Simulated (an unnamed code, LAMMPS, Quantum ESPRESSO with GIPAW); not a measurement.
# From local structure to NMR parameters in Hf2Si11O26

The model is an amorphous hafnium silicate of 39 atoms, Hf2Si11O26, relaxed by DFT.

```xyz
39
Lattice="7.8886 -0.3149 -0.3911 -0.3149 8.6193 0.1326 -0.3911 0.1326 8.1890" Properties=species:S:1:pos:R:3 pbc="T T T"
Hf    3.0435    5.6554    6.1465
Hf    0.5347    6.5688    4.0185
Si    2.2063    3.5558    3.4980
Si    3.3656    1.0980    0.0098
Si    5.9636    0.6823    1.8304
Si    3.7379    4.0289    0.7560
Si    1.9152    1.1096    5.4046
Si   -0.3886    6.7157    6.8706
Si    0.4666    8.3306    1.1827
Si    5.3812    7.9016    4.7791
Si    5.6510    4.0254    7.3054
Si    7.1192    3.2940    3.0828
Si    6.9604    1.8843    5.7915
O     4.0963    7.1262    5.3790
O     5.3233    8.2209    3.1825
O     6.4019    2.5757    7.1639
O     1.0052    6.2550    6.1813
O     0.7312    3.1814    2.9190
O     2.8139    5.4753    8.1402
O     7.3802    0.2365    1.1811
O     1.2192    8.4774    4.5879
O     2.9234    0.6780    6.6526
O     6.9162    3.0596    4.6854
O     6.7148    6.8820    5.0461
O     5.3781    4.0289    0.6071
O     6.7929    5.1769    7.2162
O     4.7545    0.6181    0.7381
O     2.0803    5.0346    4.3008
O     4.4988    4.3224    6.1834
O     0.7919    7.0927    2.1606
O     2.1189    0.6106    0.9273
O     2.8229    2.8482    8.1252
O    -0.3154    7.9657    7.8616
O     3.2977    3.8457    2.3236
O     0.6131    1.7062    6.2251
O     5.9566    0.6462    5.4683
O     6.0976    2.2013    2.4087
O     2.6199    2.3618    4.5442
O     7.0563    4.9106    2.9930
```

Atoms are numbered through the whole cell, in this order.

| atom | surroundings | further | mean bond (Å) | bridge angle (°) |
| --- | --- | --- | --- | --- |
| Hf1 | Hf[5] | next 1 Hf, 5 Si (an anion bridges three) (a shared edge) | 2.050 | 137 |
| Hf2 | Hf[6] | next 1 Hf, 6 Si (an anion bridges three) (a shared edge) | 2.135 | 142 |

Q: Estimate the NMR parameters of these atoms (PBE; GIPAW shieldings, PAW field gradients).

σ_iso holds no macroscopic shape term. C_Q is for 177Hf.

| atom | σ_iso (ppm) | span (ppm) | C_Q (MHz) | η_Q |
| --- | --- | --- | --- | --- |
| Hf1 | 4691 | 1033 | 3202.3 | 0.18 |
| Hf2 | 4859 | 825 | 3697.7 | 0.41 |

The shares of structural units belong to this one small cell, cooled at 20 K/ps, and are not those of a real glass. The swapped cations sit on sites inherited from the quenched model, so the network has not adjusted to them beyond a local relaxation. Spin-orbit coupling is missing, which matters for the heavy atoms and their light neighbours. The response used a single k-point, (¼, ¼, ¼). In tests on three oxide cells of about 25 atoms that left errors of 1 to 3.5 ppm on Si and Al, under 1 ppm on B, Li and H and 5 to 12 ppm on O (r.m.s., against a shifted 2×2×2 mesh); other nuclei were not tested. Spans missed by up to 10 ppm on Si and Al and by tens of ppm on O, so none are given for anions.

Simulated data, not a measurement (program: the unnamed code and Quantum ESPRESSO with GIPAW).

Wall times in the study that this comes from, which may hold more runs than are used here (PBE, Hf2Si11O26, 39 atoms), on shared hosts:

| program | run | k-mesh | cutoff | hardware | wall time |
| --- | --- | --- | --- | --- | --- |
| unnamed code | SCF and fields at the nuclei | 2×2×2 | 420 eV | 4 threads of Arm Neoverse V1 | 35 s |

Each time is that of one step. Some steps read the files of earlier runs, which need not all be listed here.

[Logs are printed without paths, hosts, clocks, repeated set-up lines and the standing remarks that a program may print on its own settings, such as how far it seeks lower states.]

[Hosts, paths, dates, database ids (printed as entryN), source tags and the programs' standing remarks are cut or masked in the printed files.]

[Where a shifted k mesh is named, it is that of the shielding runs; field gradients and relaxations by the unnamed code can have run on the unshifted mesh.]

[This study's Quantum ESPRESSO runs used a patched development version (8.0dev).]
